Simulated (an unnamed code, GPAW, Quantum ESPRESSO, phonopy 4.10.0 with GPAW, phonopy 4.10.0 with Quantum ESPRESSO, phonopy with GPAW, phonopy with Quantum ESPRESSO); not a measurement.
**Sr3V (Fm-3m): zone-centre modes from displaced atoms**

Wanted: relaxed cell and Γ modes of Sr3V (Fm-3m), from more than one program.

Method: DFT PBEsol, plane waves, GBRV ultrasoft pseudopotentials (first level), in Quantum ESPRESSO 7.5.

Most raw output is cut from this account.

The structure was built from a prototype and need not be the compound's stable phase.

## 1. The starting structure

Symmetry: Fm-3m, No. 225, cubic system. The conventional cell has a = 8.820 Å, b = 8.820 Å, c = 8.820 Å, α = 90.00°, β = 90.00°, γ = 90.00°. Nearest to V lie 8 Sr at 3.82 Å. Sr has 8 Sr at 3.82 Å nearest. Nearest to Sr lie 4 V at 3.82 Å and 4 Sr at 3.82 Å. Farther neighbours are not listed.

## 2. A first look

A cheap run with smearing and empty bands tells whether the crystal has a gap, which sets the smearing width and the k meshes later on.

This step: DFT PBEsol, scalar-relativistic, plane waves, PAW; PAW set soft_1 (unnamed code).

The input, input.yaml:

```yaml
crystal:
  lattice:
    - [-4.41016932, 0.0, 4.41016932]
    - [0.0, 4.41016932, 4.41016932]
    - [-4.41016932, 4.41016932, 0.0]
  atoms:
    - { symbol: V, position: [0.0, 0.0, 0.0] }
    - { symbol: Sr, position: [0.5, 0.5, 0.5] }
    - { symbol: Sr, position: [0.75, 0.75, 0.75] }
    - { symbol: Sr, position: [0.25, 0.25, 0.25] }
kpoints:
  mp_grid: { grid: [4, 4, 4] }
hamiltonian:
  xc: pbesol
  pseudopotentials: { kind: paw, paw: { folder: soft_1 }, xc_functional: pbe }
scf:
  occupations: { method: gaussian, width: 0.1 }
output:
  forces: true
  stress: true
  eigenvalues: true
```

The run is started by

```sh
dft run input.yaml --threads 4 --pin off --max-ram 9216MiB --backend cpu --events-out ev --progress --plain --runs-dir out
```

Run time: 0.84 s. Hardware: 4 threads of Arm Neoverse V2, shared host; peak memory 0.44 GiB.

Worked out from the results:

```yaml
pressure: -2.739 GPa
volume_per_atom: 42.89 Å³
gap_on_the_k_mesh: 0 eV
```

No gap opens on this mesh, so smearing is kept; the start stands at -2.7 GPa.

## 3. Relaxing the cell, Quantum ESPRESSO PBEsol

A level has its own equilibrium cell, which is sought here; levels that aren't relaxed below take the first one's cell. Plane waves with GBRV ultrasoft potentials: the basis doesn't move with the atoms and converges with the cutoff.

This step: DFT PBEsol, plane waves, GBRV ultrasoft pseudopotentials (Quantum ESPRESSO 7.5).

The input, relax.py:

```python
import os
import numpy as np
from ase.io import read, write
from ase.calculators.espresso import Espresso, EspressoProfile
from ase.constraints import FixSymmetry
from ase.optimize import BFGS
from ase.filters import FrechetCellFilter

def calculator(label):
    return Espresso(profile=EspressoProfile(command='mpirun -n 4 pw.x -nk 4', pseudo_dir=os.path.abspath('pseudo')), directory=label,
                    pseudopotentials={'V': 'V.upf', 'Sr': 'Sr.upf'}, kpts=(8, 8, 8),
                    input_data=dict(ecutwfc=54.0, ecutrho=324.0, occupations='smearing', smearing='fd', degauss=0.00735, conv_thr=1e-10,
                                    mixing_beta=0.7, electron_maxstep=200, tprnfor=True, tstress=True, disk_io='none'))

atoms = read('POSCAR')
atoms.set_constraint(FixSymmetry(atoms, symprec=1e-3))
atoms.calc = calculator('relax')
opt = BFGS(FrechetCellFilter(atoms), trajectory='relax.traj')
if not opt.run(fmax=0.002, steps=80):
    raise RuntimeError('relaxation not converged')
print('cell', atoms.cell.cellpar().round(4), 'volume per atom', round(atoms.get_volume() / len(atoms), 4))
```

The input, POSCAR:

```
V  Sr
 1.0000000000000000
    -4.4101693199999996    0.0000000000000000    4.4101693199999996
     0.0000000000000000    4.4101693199999996    4.4101693199999996
    -4.4101693199999996    4.4101693199999996    0.0000000000000000
 V   Sr 
   1   3
Direct
 -0.0000000000000000  0.0000000000000000 -0.0000000000000000
  0.5000000000000000  0.5000000000000000  0.5000000000000000
  0.7500000000000000  0.7500000000000000  0.7500000000000000
  0.2500000000000000  0.2500000000000000  0.2500000000000000
```

The run is started by

```sh
python relax.py
```

Relaxation path:

```
step  energy less that of the first step (eV)  volume (Å³)
   1                                   0.0000       171.55
   2                                  -0.0208       170.27
   3                                  -0.2627       146.55
   4                                  -0.2682       142.34
   5                                  -0.2683       142.81
```

```
conventional cell, symmetrised  before  after   change
                         a (Å)   8.820  8.297   -5.9 %
                         b (Å)   8.820  8.297   -5.9 %
                         c (Å)   8.820  8.297   -5.9 %
              volume (Å³/atom)   42.89  35.70  -16.8 %
```

Final coordinates:

```
V Sr
1.0
    -4.14868    0.00000    4.14868
     0.00000    4.14868    4.14868
    -4.14868    4.14868    0.00000
V Sr
1 3
Direct
  0.00000 0.00000 0.00000
  0.50000 0.50000 0.50000
  0.75000 0.75000 0.75000
  0.25000 0.25000 0.25000
```

Worked out from the results:

```yaml
volume_per_atom: 35.70 Å³
```

The cutoff is raised for this step, since the stress converges more slowly than the forces and a low one would shrink the cell.

## 4. Displaced cells, Quantum ESPRESSO PBEsol (own cell)

At the zone centre all cells move alike, so single atoms of the unit cell are moved, by 0.03 Å along the few directions that symmetry leaves unlike.

The input, forces.py:

```python
import os
import numpy as np
from ase.io import read, write
from ase.calculators.espresso import Espresso, EspressoProfile
from glob import glob

def calculator(label):
    return Espresso(profile=EspressoProfile(command='mpirun -n 4 pw.x -nk 4', pseudo_dir=os.path.abspath('pseudo')), directory=label,
                    pseudopotentials={'V': 'V.upf', 'Sr': 'Sr.upf'}, kpts=(8, 8, 8),
                    input_data=dict(ecutwfc=40.0, ecutrho=240.0, occupations='smearing', smearing='fd', degauss=0.00735, conv_thr=1e-10,
                                    mixing_beta=0.7, electron_maxstep=200, tprnfor=True, tstress=False, disk_io='none'))

forces = []
for name in sorted(glob('POSCAR-*')):
    atoms = read(name, format='vasp')
    atoms.calc = calculator(name.replace('POSCAR', 'disp'))
    forces.append(atoms.get_forces())
    print(name, 'energy', round(atoms.get_potential_energy(), 6), 'eV  largest force', round(float(abs(forces[-1]).max()), 5), 'eV/A', flush=True)
np.save('forces.npy', np.array(forces))
```

The input, POSCAR:

```
V  Sr
 1.0000000000000000
    -4.1486774000000013    0.0000000000000000    4.1486774000000013
     0.0000000000000000    4.1486774000000013    4.1486774000000013
    -4.1486774000000013    4.1486774000000013    0.0000000000000000
 V   Sr 
   1   3
Direct
 -0.0000000000000000  0.0000000000000000 -0.0000000000000000
  0.5000000000000000  0.5000000000000000  0.5000000000000000
  0.7500000000000000  0.7500000000000000  0.7500000000000000
  0.2500000000000000  0.2500000000000000  0.2500000000000000
```

The input, displace.py:

```python
import phonopy
from phonopy.interface.calculator import read_crystal_structure, write_supercells_with_displacements

cell, info = read_crystal_structure('POSCAR', interface_mode='vasp')
ph = phonopy.Phonopy(cell, supercell_matrix=[1, 1, 1], primitive_matrix='P')
ph.generate_displacements(distance=0.03)
write_supercells_with_displacements('vasp', ph.supercell, ph.supercells_with_displacements)
ph.save('phonopy_disp.yaml')
print(len(ph.supercells_with_displacements), 'displaced supercells of', len(ph.supercell), 'atoms')
```

The run is started by

```sh
python displace.py
python forces.py
```

The largest force components lie between 0.023 and 0.060 eV/Å. The forces are taken at 40 Ry, well under the cutoff of the relaxation, so they carry a larger basis error.

## 5. From forces to phonons, Quantum ESPRESSO PBEsol (own cell)

Forces over shifts give the constants, symmetry fills in the rest, and the drift of the forces is removed so that the acoustic modes vanish at Γ.

The input, phonons.py:

```python
import numpy as np
import phonopy

ph = phonopy.load('phonopy_disp.yaml', produce_fc=False, is_nac=False)
f = np.load('forces.npy')
ph.forces = f - f.mean(axis=1, keepdims=True)
ph.produce_force_constants()
ph.symmetrize_force_constants()
ph.run_qpoints([[0, 0, 0]])
print('THz', np.round(ph.qpoints.frequencies[0], 3))
ph.set_irreps([0, 0, 0], degeneracy_tolerance=0.05)
ph.show_irreps()
```

The run is started by

```sh
python phonons.py
```

Numbers from this step:

- highest optical zone-centre mode (no LO-TO term): 125.7 cm⁻¹
- lowest optical zone-centre mode: 69.85 cm⁻¹

No LO-TO term; unit eigenvectors of the mass-weighted matrix. The modes at Γ (shares of kinetic energy by element, %):

```
mode  frequency (cm⁻¹)  symmetry  V %  Sr %
   1               0.0       T1u   16    84
   2               0.0       T1u   16    84
   3               0.0       T1u   16    84
   4              69.8       T1u   69    31
   5              69.8       T1u   69    31
   6              69.8       T1u   69    31
   7             102.5       T2g    0   100
   8             102.5       T2g    0   100
   9             102.5       T2g    0   100
  10             125.7       T1u   15    85
  11             125.7       T1u   15    85
  12             125.7       T1u   15    85
```

Displacements in mode 4 (69.8 cm⁻¹), the largest set to 1:
```
V1  -0.01 -0.90  1.00
Sr2  0.01  0.46 -0.51
Sr3  0.00  0.03 -0.04
Sr4  0.00  0.03 -0.04
```

Displacements in mode 8 (102.5 cm⁻¹), the largest set to 1:
```
V1   0.00  0.00  0.00
Sr2  0.00  0.00  0.00
Sr3  0.00  0.00  1.00
Sr4  0.00  0.00 -1.00
```

The lowest optical mode at Γ lies at 70 cm⁻¹.

## 6. The level's own cell, GPAW LDA

A level has its own equilibrium cell, which is sought here; levels that aren't relaxed below take the first one's cell. Plane waves don't move with the atoms and converge with the cutoff; the PAW setups add fixed atomic parts.

This step: DFT LDA, scalar-relativistic, plane waves, GPAW PAW setups (GPAW 26.7.0).

The input, relax.py:

```python
import os
import numpy as np
from ase.io import read, write
from gpaw import GPAW, PW, FermiDirac
from ase.constraints import FixSymmetry
from ase.optimize import BFGS
from ase.filters import FrechetCellFilter

def calculator(label):
    return GPAW(mode=PW(650), xc='LDA', kpts={'size': (10, 10, 10), 'gamma': True}, occupations=FermiDirac(0.1),
                convergence={'forces': 1e-4, 'density': 1e-7}, maxiter=200, txt=label + '.txt')

atoms = read('POSCAR')
atoms.set_constraint(FixSymmetry(atoms, symprec=1e-3))
atoms.calc = calculator('relax')
opt = BFGS(FrechetCellFilter(atoms), trajectory='relax.traj')
if not opt.run(fmax=0.002, steps=80):
    raise RuntimeError('relaxation not converged')
print('cell', atoms.cell.cellpar().round(4), 'volume per atom', round(atoms.get_volume() / len(atoms), 4))
```

POSCAR is that of step 4.

The run is started by

```sh
mpirun -n 4 gpaw python relax.py
```

Step by step:

```
step  energy less that of the first step (eV)  volume (Å³)
   1                                   0.0000       142.81
   2                                  -0.0027       142.42
   3                                  -0.0287       134.51
   4                                  -0.0288       134.82
```

```
conventional cell, symmetrised  before  after  change
                         a (Å)   8.297  8.140  -1.9 %
                         b (Å)   8.297  8.140  -1.9 %
                         c (Å)   8.297  8.140  -1.9 %
              volume (Å³/atom)   35.70  33.70  -5.6 %
```

Final coordinates:

```cif
data_structure
_symmetry_space_group_name_H-M 'P 1'
_symmetry_Int_Tables_number 1
_cell_length_a 5.7556
_cell_length_b 5.7556
_cell_length_c 5.7556
_cell_angle_alpha 60.000
_cell_angle_beta 60.000
_cell_angle_gamma 60.000
_cell_volume 134.82
loop_
_atom_site_label
_atom_site_type_symbol
_atom_site_fract_x
_atom_site_fract_y
_atom_site_fract_z
_atom_site_occupancy
V1 V 0.00000 0.00000 0.00000 1
Sr2 Sr 0.50000 0.50000 0.50000 1
Sr3 Sr 0.75000 0.75000 0.75000 1
Sr4 Sr 0.25000 0.25000 0.25000 1
```

Worked out from the results:

| Item | Value |
| --- | --- |
| volume per atom | 33.70 Å³ |

Its volume is 5.6 % below that of the first level. The cutoff is raised for this step, since the stress converges more slowly than the forces and a low one would shrink the cell.

## 7. Displaced cells, GPAW LDA (own cell)

The input, forces.py:

```python
import os
import numpy as np
from ase.io import read, write
from gpaw import GPAW, PW, FermiDirac
from glob import glob
from ase.parallel import parprint, world

def calculator(label):
    return GPAW(mode=PW(600), xc='LDA', kpts={'size': (10, 10, 10), 'gamma': True}, occupations=FermiDirac(0.1),
                convergence={'forces': 1e-4, 'density': 1e-7}, maxiter=200, txt=label + '.txt')

forces = []
for name in sorted(glob('POSCAR-*')):
    atoms = read(name, format='vasp')
    atoms.calc = calculator(name.replace('POSCAR', 'disp'))
    forces.append(atoms.get_forces())
    parprint(name, 'energy', round(atoms.get_potential_energy(), 6), 'eV  largest force', round(float(abs(forces[-1]).max()), 5), 'eV/A', flush=True)
if world.rank == 0:
    np.save('forces.npy', np.array(forces))
```

The input, POSCAR:

```
V  Sr
 1.0000000000000000
    -4.0698099000000019    0.0000000000000000    4.0698099000000036
     0.0000000000000000    4.0698099000000028    4.0698099000000028
    -4.0698099000000019    4.0698099000000036    0.0000000000000000
 V   Sr 
   1   3
Direct
  0.0000000000000000  0.0000000000000000 -0.0000000000000000
  0.5000000000000000  0.4999999999999999  0.5000000000000000
  0.7500000000000000  0.7500000000000000  0.7500000000000000
  0.2500000000000000  0.2499999999999999  0.2500000000000000
```

displace.py is that of step 4.

The run is started by

```sh
python displace.py
mpirun -n 4 gpaw python forces.py
```

Numbers from this step:

* net force left over, by displaced cell: 0, 0, 0 eV/Å

The largest force components lie between 0.025 and 0.062 eV/Å.

## 8. Force constants by phonopy, GPAW LDA (own cell)

phonons.py is that of step 5.

The run is started by

```sh
python phonons.py
```

Worked out from the results:

- highest optical zone-centre mode (no LO-TO term): 127.9 cm⁻¹
- lowest optical zone-centre mode: 73.77 cm⁻¹

No LO-TO term; unit eigenvectors of the mass-weighted matrix. The modes at Γ (shares of kinetic energy by element, %):

```
mode  frequency (cm⁻¹)  symmetry  V %  Sr %
   1               0.0       T1u   16    84
   2               0.0       T1u   16    84
   3               0.0       T1u   16    84
   4              73.8       T1u   68    32
   5              73.8       T1u   68    32
   6              73.8       T1u   68    32
   7             104.8       T2g    0   100
   8             104.8       T2g    0   100
   9             104.8       T2g    0   100
  10             127.9       T1u   15    85
  11             127.9       T1u   15    85
  12             127.9       T1u   15    85
```

The highest optical mode goes from 125.7 cm⁻¹ in the first level to 127.9 cm⁻¹, in a cell 5.6 % smaller, which alone would push it that way.

## 9. The two compared: Quantum ESPRESSO PBEsol GBRV ultrasoft 40 (own cell) and GPAW LDA 600 (own cell)

Both runs label their modes, so like is set beside like.

Worked out from the results:

* root-mean-square difference: 2.9 cm⁻¹
* largest difference: 3.92 cm⁻¹

Optical modes, paired by symmetry label. Frequencies side by side, by row:

```
q (reciprocal lattice)  mode  Quantum ESPRESSO PBEsol GBRV ultrasoft 40 (own cell) (cm⁻¹)  GPAW LDA 600 (own cell) (cm⁻¹)
                 0 0 0     4                                                        69.85                           73.77
                 0 0 0     5                                                        69.85                           73.77
                 0 0 0     6                                                        69.85                           73.77
                 0 0 0     7                                                        102.5                           104.8
                 0 0 0     8                                                        102.5                           104.8
                 0 0 0     9                                                        102.5                           104.8
                 0 0 0    10                                                        125.7                           127.9
                 0 0 0    11                                                        125.7                           127.9
                 0 0 0    12                                                        125.7                           127.9
```

The largest difference on the solved modes is 3.9 cm⁻¹, 3.1 % of the first level's highest frequency, on a mode that goes from 70 to 74 cm⁻¹.

## 10. Forces on displaced atoms, GPAW LDA szp(dzp)

Atomic orbitals (szp(dzp)) on a grid make a smaller and less complete basis than plane waves.

This step: DFT LDA, scalar-relativistic, numerical atomic orbitals (szp(dzp)), GPAW PAW setups (GPAW 26.7.0).

forces.py: that of step 7 with these lines changed.

```diff
@@ -3,3 +3,3 @@
 from ase.io import read, write
-from gpaw import GPAW, PW, FermiDirac
+from gpaw import GPAW, FermiDirac
 from glob import glob
@@ -8,4 +8,4 @@
 def calculator(label):
-    return GPAW(mode=PW(600), xc='LDA', kpts={'size': (10, 10, 10), 'gamma': True}, occupations=FermiDirac(0.1),
-                convergence={'forces': 1e-4, 'density': 1e-7}, maxiter=200, txt=label + '.txt')
+    return GPAW(mode='lcao', basis='szp(dzp)', h=0.14, xc='LDA', kpts={'size': (10, 10, 10), 'gamma': True},
+                occupations=FermiDirac(0.1), convergence={'density': 1e-7}, maxiter=200, txt=label + '.txt')
```

The input, POSCAR:

```
V  Sr
 1.0000000000000000
    -4.1486774000000013    0.0000000000000000    4.1486774000000013
     0.0000000000000000    4.1486774000000013    4.1486774000000013
    -4.1486774000000013    4.1486774000000013    0.0000000000000000
 V   Sr 
   1   3
Direct
 -0.0000000000000000  0.0000000000000000 -0.0000000000000000
  0.5000000000000000  0.5000000000000000  0.5000000000000000
  0.7500000000000000  0.7500000000000000  0.7500000000000000
  0.2500000000000000  0.2500000000000000  0.2500000000000000
```

displace.py is that of step 7.

The run is started by

```sh
python displace.py
mpirun -n 4 gpaw python forces.py
```

The run was cut off at its time limit.

The time allotted to this level ran out, so this level gives no phonons.

## 11. The ladder

Results are set side by side.

Optical modes at the zone centre, no LO-TO term. Levels:

```
                                               level  volume (Å³/atom)  highest (cm⁻¹)  median (cm⁻¹)  lowest optical (cm⁻¹)  imaginary modes
Quantum ESPRESSO PBEsol GBRV ultrasoft 40 (own cell)              35.7           125.7          102.5                   69.8                0
                             GPAW LDA 600 (own cell)              33.7           127.9          104.8                   73.8                0
```

The highest mode spans 125.7 to 127.9 cm⁻¹ over the rows.

## 12. Outcome

```yaml
space_group_after_relaxation: Fm-3m
highest_and_lowest_optical_mode_quantum_espresso_pbesol_gbrv_ultrasoft_40_own_cell: 126 and 70 cm⁻¹
highest_and_lowest_optical_mode_gpaw_lda_600_own_cell: 128 and 74 cm⁻¹
highest_optical_zone_centre_mode_no_lo_to_term_first_level: 125.7 cm⁻¹
```

What this shows: With Quantum ESPRESSO PBEsol the optical modes of Sr3V at the zone centre run from 70 to 126 cm⁻¹, so it is stable at Γ. Each in its own relaxed cell, GPAW LDA 600 misses Quantum ESPRESSO PBEsol GBRV ultrasoft 40 by 2.3 % of its highest frequency (root mean square). The cell of GPAW LDA 600 differs by 5.6 % in volume, so its closeness in frequency holds a cancellation. The levels ran on unlike k meshes (10×10×10 and 8×8×8), which enters the differences in a metal. No phonons were obtained from GPAW LDA szp(dzp). No row of the table has an imaginary mode at the zone centre; other wavevectors were not solved. These are harmonic frequencies at zero temperature: anharmonic shifts and linewidths and thermal expansion are left out. In a metal the frequencies hang on the k mesh and the smearing, most of all near Kohn anomalies. The runs are without spin polarisation, although the cell has an odd electron count or an open d or f shell, so a magnetic state was not tested. The unnamed code's run uses PAW files made for PBE under another functional. The structure is a hypothetical one, built on a prototype. The electrons are smeared by 0.1 eV in the forces, which acts like an electron temperature; in a metal or semimetal, modes can move by several per cent with it and with the k mesh.

[Host names and launcher messages were left out of these logs when they were recorded.]

[Logs are printed without paths, hosts, clocks, repeated set-up lines and the standing remarks that a program may print on its own settings, such as how far it seeks lower states.]

[Hosts, paths, dates, database ids (printed as entryN), source tags and the programs' standing remarks are cut or masked in the printed files.]
